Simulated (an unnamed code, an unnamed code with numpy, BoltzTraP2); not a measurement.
# What limits the mobility in Sr2TeSe (invented, started as CuAu-ordered zincblende)

Estimate the carrier mobilities of Sr2TeSe (invented, started as CuAu-ordered zincblende) from masses, dielectric constants, phonons and deformation potentials. The cell was relaxed beforehand at this level; its volume lies 13.7 % under that of the starting entry.

Calculated with the unnamed code; DFT PBEsol, scalar-relativistic, plane waves, PAW.

## 1. The starting structure

Symmetry: P-4m2, No. 115, tetragonal system. Conventional cell: a = 5.028 Å, b = 5.028 Å, c = 7.085 Å, α = 90.00°, β = 90.00°, γ = 90.00°. Nearest to Se lie 4 Sr at 2.99 Å. Te has 4 Sr at 3.17 Å nearest. Nearest to Sr lie 2 Se at 2.99 Å and 2 Te at 3.17 Å. Farther neighbours and most contacts between anions are not listed.

## 2. Tighter thresholds

The runs that follow take small differences, which need a base closer to rest than an ordinary relaxation gives.

The input, input.yaml:

```yaml
crystal:
  lattice:
    - [5.0279349208, 0.0, 0.0]
    - [0.0, 5.0279349208, 0.0]
    - [0.0, 0.0, 7.0851775202]
  atoms:
    - { symbol: Se, position: [0.0, 0.0, 0.0] }
    - { symbol: Te, position: [0.5, 0.5, 0.5] }
    - { symbol: Sr, position: [0.0, 0.5, 0.2283973019] }
    - { symbol: Sr, position: [0.5, 0.0, 0.7716026981] }
kpoints:
  mp_grid: { grid: [6, 6, 4] }
hamiltonian:
  xc: pbesol
scf:
  occupations: { method: fixed }
output:
  forces: true
  stress: true
  eigenvalues: true
relax:
  adjacent_minimum: "off"
  f_tol: 0.001
  max_steps: 60
  cell: { stress_tol: 0.01 }
```

Started as:

```sh
dft run input.yaml --threads 2 --pin off --max-ram 5120MiB --backend cpu --events-out ev --progress --plain --runs-dir out
```

Numbers of over 12 decimals in the logs are rounded to 6 here.

Output:

```text
Engine: dft, aarch64-unknown-linux-gnu
Pseudopotentials: kind: paw
Pseudopotential: Se, paw, valence charge 16, recommended cutoff 420 eV (normal), Se.paw
Pseudopotential: Te, paw, valence charge 16, recommended cutoff 420 eV (normal), Te.paw
Pseudopotential: Sr, paw, valence charge 10, recommended cutoff 420 eV (normal), Sr.paw
Functional definition: PBEsol
  exchange = pbesol_x
[...]
F+E_penalty+E_count = -19316.40720383 eV   max|allowed force component| = 1.036e-4 eV/Å   (the final SCF, on the basis selected at the relaxed cell)
  cell:  # Å, volume = 179.0394 Å³
    - [5.056282, 0, 3.9783798642003e-18]
    - [0, 5.056282, 0]
    - [5.606183855729654e-18, 0, 7.003030]
  atoms:
    - { symbol: Se, position: [0, 0, 0] }
    - { symbol: Te, position: [0.5, 0.5, 0.5] }
    - { symbol: Sr, position: [0, 0.5, 0.227801] }
    - { symbol: Sr, position: [0.5, 0, 0.772199] }
[key lines of the parts left out:]
SCF converged after 7 iterations
Free energy (F): -19316.407204 eV
Fermi energy:    3.366542 eV
P = ⅓ Tr σ = -0.0004 GPa (-0.004 kbar)
```

Elapsed: 44 s, on 2 threads of Arm Neoverse V2, shared host; peak memory 0.48 GiB.

Relaxation path:

```csv
step,energy less that of the first step (eV),largest force component (eV/Å),pressure (GPa),volume (Å³)
1,0.0000,0.0005,0.00,179.11
2,0.0000,0.0002,0.00,179.11
3,-0.0001,0.0029,0.00,179.04
4,-0.0001,0.0005,0.00,179.05
5,-0.0001,0.0001,0.00,179.04
6*,-0.0001,0.0001,0.00,179.04
```

Relaxation steps marked * repeat the geometry before them on a plane-wave basis chosen anew for their cell, so energy and pressure can jump there.

The run keeps the 8 symmetry operations that it works with, so distortions that break them were not tested.

```csv
"conventional cell, symmetrised",before,after,change
a (Å),5.028,5.056,+0.6 %
b (Å),5.028,5.056,+0.6 %
c (Å),7.085,7.003,-1.2 %
volume (Å³/atom),44.78,44.76,-0.0 %
```

The relaxed structure:

```xyz
4
Lattice="5.0563 0.0000 0.0000 0.0000 5.0563 0.0000 0.0000 0.0000 7.0030" Properties=species:S:1:pos:R:3 pbc="T T T"
Se    0.0000    0.0000    0.0000
Te    2.5281    2.5281    3.5015
Sr    0.0000    2.5281    1.5953
Sr    2.5281    0.0000    5.4077
```

Numbers from this step:

| Property | Result |
| --- | --- |
| free energy | -19316.4072 eV |
| pressure | -4.27e-4 GPa |
| energy per atom | -4829.1018 eV |
| volume per atom | 44.76 Å³ |
| VBM k | 0, -0.5, 0 |
| CBM k | 0, 0, 0 |
| gap on the ground-state mesh | 2.326 eV |
| direct gap on the ground-state mesh | 2.365 eV |

The cell shrank by 0.0 % in volume.

## 3. Curvature at the band edges

Central differences along 13 directions give the curvature at each extremum. Two step lengths are used, which the caption names.

The input, input.yaml:

```yaml
crystal:
  lattice:
    - [5.0562819386, 0.0, 0.0]
    - [0.0, 5.0562819386, 0.0]
    - [0.0, 0.0, 7.0030301264]
  atoms:
    - { symbol: Se, position: [0.0, 0.0, 0.0] }
    - { symbol: Te, position: [0.5, 0.5, 0.5] }
    - { symbol: Sr, position: [0.0, 0.5, 0.2278011596] }
    - { symbol: Sr, position: [0.5, 0.0, 0.7721988404] }
kpoints:
  mp_grid: { grid: [6, 6, 4] }
hamiltonian:
  xc: pbesol
scf:
  occupations: { method: gaussian, width: 0.01 }
  n_extra_bands: 10
output:
  eigenvalues: true
  eigenstates:
    kpoints:
      - [0.0, 0.0, 0.0]
      - [0.006437858, 0.0, 0.0]
      - [0.0, 0.006437858, 0.0]
      - [0.0, 0.0, 0.008916535]
      - [0.004552253, 0.004552253, 0.0]
      - [0.004552253, -0.004552253, 0.0]
      - [0.004552253, 0.0, 0.006304942]
      - [0.004552253, 0.0, -0.006304942]
      [... 204 more points cut here ...]
checkpoint:
  read: start.run
  write: ck
  compress: false
  write_wavefunctions: false
  write_every: 100000
```

Output:

```text
Warning: checkpoint.read: basis.xc_grid differs: saved 2, current 1 (points along each axis for each point of the dense box; where the key is left out runs that use forces, runs that use the stress, dielectric runs by a finite field, finite-displacement phonons, runs of phonons.displacement_patterns under a GGA or a meta-GGA, phonons by method: dfpt, dielectric runs by the response, runs on support functions, runs on [...]
[...]
--- Band table (eV; the first three rows and the last of 30) ---
  k-point 0: bands = [... 22 lower, 2.7447, 2.9396, 3.3275, 3.3275, 5.6924, 6.5150, 7.6946, 8.2850, ... 6 higher]
  k-point 1: bands = [... 22 lower, 2.7501, 2.7501, 3.3076, 3.3076, 6.2501, 6.7109, 8.0691, 8.1182, ... 6 higher]
  k-point 2: bands = [... 22 lower, 2.7559, 2.7559, 3.2875, 3.2875, 6.9601, 7.0787, 7.9516, 8.0111, ... 6 higher]
  k-point 29: bands = [... 22 lower, 2.6935, 2.6935, 3.0982, 3.1835, 6.4112, 6.7196, 7.7428, 7.7428, ... 6 higher]
[key lines of the parts left out:]
SCF converged after 2 iterations
Free energy (F): -19316.407226 eV
Fermi energy:    4.529510 eV
```

The job ended after 56 s (2 threads; peak memory 0.85 GiB).

Numbers from this step:

| Quantity | Value |
| --- | --- |
| gap | 2.326 eV |
| least direct gap at the extrema | 2.365 eV |

Principal masses from central differences at 0.008 and 0.03 1/Å; none where several bands meet, where no mass tensor could be fitted or where the gap at the point is too small for a parabola. Band extrema:

```csv
band,point,k1,k2,k3,valleys in the zone,degeneracy,E - E_VBM (eV),direct gap there (eV),m1 (m_e),m2 (m_e),m3 (m_e),DOS mass of one valley (m_e),conductivity mass (m_e),non-parabolicity (1/eV)
conduction,Γ,0,0,0,1,1,2.326,2.365,0.289,0.361,0.361,0.335,0.333,-
conduction,M,-0.5,-0.5,0,1,1,2.855,3.005,1.71,2.25,2.25,2.05,2.04,-
valence,X,0,-0.5,0,2,1,0,3.705,1.95,8.3,12.7,5.91,4.22,-
valence,M,-0.5,-0.5,0,1,1,-0.15,3.005,1.63,1.63,9.86,2.96,2.25,-
```

The refined gap is 2.326 eV, within a few meV of the value on the ground-state mesh. Spin–orbit coupling is left out, and with these heavy atoms it can move the edges and change the masses.

## 4. Deformation potentials

Levels of different cells share no zero. Differences between bands need none; single edges are taken against the potential at the nuclei and a deep semicore band.

This step: DFT PBEsol, scalar-relativistic, plane waves, PAW (unnamed code with numpy post-processing).

Numbers from this step:

| Item | Value |
| --- | --- |
| modulus for uniform scaling (Voigt) | 26.2 GPa |
| conduction volume potential | -1.511 eV, from the deepest semicore band |
| valence volume potential | 0.059 eV, from the deepest semicore band |
| longitudinal constants | 32.4, 32.4, 24.7 GPa, along x, y and z of the run's Cartesian frame, ions relaxed |
| effective acoustic potentials | 1.48, 1.79 eV, electrons and holes, as the scattering model takes them: the volume part, with a shear part where a uniaxial potential or b and d were obtained; below cubic symmetry the r.m.s. over the strain directions that were run, each counted once |
| bulk modulus | 24.2 GPa |
| volume deformation potential of the gap | -1.57 eV, dE_gap/dlnV |
| pressure coefficient of the gap | 210.2 meV/GPa |

Central differences at +-0.005; hydro per unit volume strain; mean over a degenerate set; potential at the nuclei: smooth potential under a Gaussian of 0.2 Å, mean over atoms; neither reference gives absolute potentials. Deformation, by row:

```csv
strain,band,point,kx (Å⁻¹),ky (Å⁻¹),kz (Å⁻¹),"dE/d(strain), from the electrostatic potential at the nuclei (eV)",the same from the deepest semicore band (eV),lowest branch less the mean (eV),highest branch less the mean (eV)
hydro,conduction,Γ,0,0,0,0.336,-1.511,-,-
hydro,conduction,M,-0.621,-0.621,0,2.124,0.278,-,-
hydro,valence,X,0,-0.621,0,1.905,0.059,-,-
xx,conduction,Γ,0,0,0,0.547,-1.506,-,-
xx,conduction,M,-0.621,-0.621,0,1.872,-0.181,-,-
xx,valence,X,0,-0.621,0,-0.322,-2.375,-,-
xx,valence,X,-0.621,0,0,2.654,0.601,-,-
zz,conduction,Γ,0,0,0,0.012,-1.444,-,-
zz,conduction,M,-0.621,-0.621,0,2.712,1.255,-,-
zz,valence,X,0,-0.621,0,3.301,1.845,-,-
```

One per cent more volume, by uniform scaling, moves the gap of 2.33 eV by -16 meV.

## 5. Linear response at Γ

Polar scattering is set by the two dielectric constants and the longitudinal optical modes, which linear response at the zone centre gives.

This step: DFT PBEsol, scalar-relativistic, plane waves, PAW (unnamed code).

input.yaml, the sections that differ from step 3:

```yaml
scf:
  occupations: { method: fixed }
output:
  eigenvalues: true
phonons:
  method: dfpt
  dielectric: true
  rigid_motions: translations
# crystal, kpoints, hamiltonian: as in step 3
# checkpoint: removed
```

Output:

```text
[...]
Crystal: 4 atoms, lattice volume = 179.039 Å³
Basis set: ecut = 420 eV, 3523 PW (Γ), exchange–correlation on 72×72×96 points (8 copies of the dense FFT grid, shifted against one another)
Bands: 32, of which v1, the nominal top of the filled ones, is band 26 counted from 1 (25 counted from 0)
Symmetry: 8 space group operations
k-points: 76 of 144 (irreducible under 1 space group operation, time reversal used)
[...]
optical modes at Γ + LO–TO along q̂ = [1.0000, 0.0000, 0.0000]:
      ω (cm⁻¹)  modes    IR ((D/Å)²/amu)
[...]
optical modes at Γ + LO–TO along q̂ = [0.0000, 1.0000, 0.0000]:
      ω (cm⁻¹)  modes    IR ((D/Å)²/amu)
[...]
optical modes at Γ + LO–TO along q̂ = [0.0000, 0.0000, 1.0000]:
      ω (cm⁻¹)  modes    IR ((D/Å)²/amu)
[...]
134.12      1             0.0000
        134.67      2             2.3039
        152.56      2             5.3150
        177.06      1             3.6837
[key lines of the parts left out:]
SCF converged after 9 iterations
Free energy (F): -19316.407204 eV
Fermi energy:    3.366544 eV
```

Run time: 3.4 min. Hardware: 2 threads; peak memory 1.9 GiB.

This step gave:

- point group: -42m

ε∞:

```
3.96 0.00 0.00
0.00 3.96 0.00
0.00 0.00 3.99
```

ε₀ (ions relaxed, fixed cell):

```
6.10 0.00 0.00
0.00 6.10 0.00
0.00 0.00 6.18
```

Born charge (rows field, columns displacement) (e), principal values of the symmetric part by kind of site:

```csv
atom,atoms with these values,low,middle,high,mean
Se1,1,-2.06,-2.06,-1.89,-2.00
Te2,1,-1.97,-1.82,-1.82,-1.87
Sr3,2,1.88,1.93,2.00,1.93
```

In full for Sr3:

```
1.88 0.00 0.00
0.00 2.00 0.00
0.00 0.00 1.93
```

No LO-TO term; unit eigenvectors of the mass-weighted matrix. The modes at Γ (shares of kinetic energy by element, %):

```csv
mode,frequency (cm⁻¹),symmetry,Se %,Te %,Sr %
1,0.0,-,21,33,46
2,0.0,-,21,33,46
3,0.0,-,21,33,46
4,43.1,E,26,30,43
5,43.1,E,26,30,43
6,113.2,B2,38,57,5
7,134.1,-,0,0,100
8,134.7,-,0,36,64
9,134.7,-,0,36,64
10,142.9,B2,41,10,49
11,152.6,E,53,0,47
12,152.6,E,53,0,47
```

Displacements in mode 5 (43.1 cm⁻¹), the largest set to 1:
```
Se1  0.00 -0.99  0.00
Te2  0.00  0.84  0.00
Sr3  0.00 -1.00  0.00
Sr4  0.00  0.67  0.00
```

Displacements in mode 7 (134.1 cm⁻¹), the largest set to 1:
```
Se1  0.00  0.00  0.00
Te2  0.00  0.00  0.00
Sr3  0.00  0.00 -1.00
Sr4  0.00  0.00  1.00
```

The ions raise the dielectric constant from 3.97 to 6.13, as means over the axes. At Γ itself the modes leave out the LO-TO term; with it the longitudinal polar modes lie above their transverse partners.

## 6. Models fed with these numbers

The masses and dielectric data now enter closed formulas: Feynman's polaron for polar coupling, and, with the potentials and the stiffness, relaxation times for acoustic, polar and impurity scattering.

This step: DFT PBEsol, scalar-relativistic, plane waves, PAW (unnamed code with numpy post-processing).

Parabolic valleys; elastic rates added, polar scattering with in-scattering (Rode's ladder). Electrons at 300 K, model:

```csv
n = N_ionised (cm^-3),mobility (cm²/Vs),|S| (uV/K),conductivity (S/cm),power factor (uW/cm K²)
1.00e15,96.4,947,0.0154,0.0139
1.00e16,94.6,751,0.152,0.0855
1.00e17,87.5,561,1.4,0.441
1.00e18,73.5,377,11.8,1.67
1.00e19,64,192,102,3.8
1.00e20,55.2,61,885,3.31
```

Isotropic Froehlich model, one effective LO mode; binding, v, w, mass and radius near 0 K, while the mobility takes v and w at 300 K. Polarons, by row:

```csv
carrier,Froehlich alpha,alpha hw (meV),Feynman binding energy (meV),v,w,model mass v²/w² (band masses),radius (Å),Hellwarth mobility at 300 K (cm²/Vs)
electron,1.27,28.3,28.9,3.09,2.78,1.24,50.6,73.5
hole,5.34,119,131,4.22,1.99,4.48,5.15,0.572
```

300 K, model. Mobility, electron, mobility against carriers:

```csv
carriers (cm^-3),"mobility, electron, mobility (cm²/Vs)"
1.0e15,96.4
1.0e16,94.6
1.0e17,87.5
1.0e18,73.5
1.0e19,64
1.0e20,55.2
```

Models at n = N_ionised = 1e16 cm^-3; no intervalley or optical deformation scattering. Table of electron mobility by temperature; values in cm²/Vs:

```csv
temperature (K),Hellwarth polaron,acoustic,polar optical,impurity,total
100,267,66800,747,4590,509
150,141,36400,264,7170,229
200,103,23600,158,9990,147
300,73.5,12900,97.5,16200,94.6
400,60.9,8360,77.6,23000,75.9
500,53.5,5980,67.3,30300,65.9
700,44.8,3610,55.9,46200,54.5
```

Models at n = N_ionised = 1e16 cm^-3; no intervalley or optical deformation scattering. Hole mobility, Hellwarth polaron against temperature:

```csv
temperature (K),"hole mobility, Hellwarth polaron (cm²/Vs)"
100,1.63
150,0.868
200,0.681
300,0.572
400,0.534
500,0.513
700,0.483
```

Formulas: α = (e²/4πε₀ħ)(1/ε∞ − 1/ε₀)√(m/2ħω) with the density-of-states mass of one valley; Feynman's variational v and w at temperature (Ōsaka), with Hellwarth's mobility on the conductivity mass; acoustic rate ∝ D² kT g(E)/C; Brooks–Herring impurities; elastic rates added at each energy, and the polar term solved with its in-scattering on Rode's ladder of energies E ± ħω; hydrogenic level 13.6 eV · m/ε₀² on the conductivity mass. The relaxation-time rows were computed again from the same inputs, since a first pass had left out the in-scattering and read low.

The models took:

| Property | Result |
| --- | --- |
| masses from | DFT PBEsol, scalar-relativistic, plane waves, PAW  |
| coupling from | DFT PBEsol, scalar-relativistic, plane waves, PAW  |
| ε∞ | 3.966  |
| ε static | 6.125  |
| LO energy | 22.24 meV, effective (Hellwarth-Biaggio B) |
| longitudinal modulus | 29.8 GPa |
| potential reference | deepest semicore band  |
| electron DOS mass | 0.335 m_e, one valley and band |
| electron conductivity mass | 0.333 m_e |
| electron valleys or bands | 1  |
| electron deformation potential | 1.48 eV (0.5 at least) |
| hole DOS mass | 5.91 m_e, one valley and band |
| hole conductivity mass | 4.22 m_e |
| hole valleys or bands | 2  |

## 7. Outcome

| Property | Result |
| --- | --- |
| electron polaron | α = 1.27, binding 28.9 meV, Hellwarth mobility (polar modes) 73.5 cm²/Vs at 300 K |
| hole polaron | α = 5.34, binding 131 meV, Hellwarth mobility (polar modes) 0.572 cm²/Vs at 300 K |
| electron mobility, model, 300 K, 1e17 cm⁻³ | 87.5 cm²/Vs |

What this shows: The relaxation-time mobilities include in-scattering, computed again from the inputs after a first pass without it. Both carriers couple with intermediate strength. No relaxation-time mobility is given for the hole: its polar coupling is too strong for a scattering picture. The continuum model cannot tell whether a carrier traps itself on a few atoms, as holes do in many halides and oxides. The polaron radius of the hole lies under the size of the cell, where the continuum picture fails. Two models stand side by side: the polaron model dresses the carrier and counts polar modes alone, while the relaxation-time model keeps the bare mass and adds acoustic and impurity scattering, so their mobilities need not agree. Hellwarth's formula also reads low where kT is well under the phonon energy, by about 3kT/2ħω. For electrons at 300 K and 1e16 cm⁻³ the polar optical scattering limits the model's mobility. The pressure coefficient in the table follows from the strain along each axis, since pressure strains this cell unevenly. The masses differ strongly by direction, which one averaged mobility hides. These are closed-form models on parabolic, isotropic bands, good for trends. They leave out intervalley, optical deformation and piezoelectric scattering, so where polar coupling is weak the mobilities can be several times too high, for holes up to ten times. Semilocal functionals usually give gaps that are too small, and light masses that are too light along with them. Spin–orbit coupling is left out, which can shift and split bands of the heavier elements. The structure was built on a prototype and is not known to exist; its stability against other structures was not tested. Below cubic symmetry pressure strains the axes unequally, so the pressure coefficient is built from the potentials along the axes and differs from −a/B.

[Launcher and loader lines and one remark on files are left out of these logs.]

[Logs are printed without paths, hosts, clocks, repeated set-up lines and the standing remarks that a program may print on its own settings, such as how far it seeks lower states.]

[Hosts, paths, dates, database ids (printed as entryN), source tags and the programs' standing remarks are cut or masked in the printed files.]
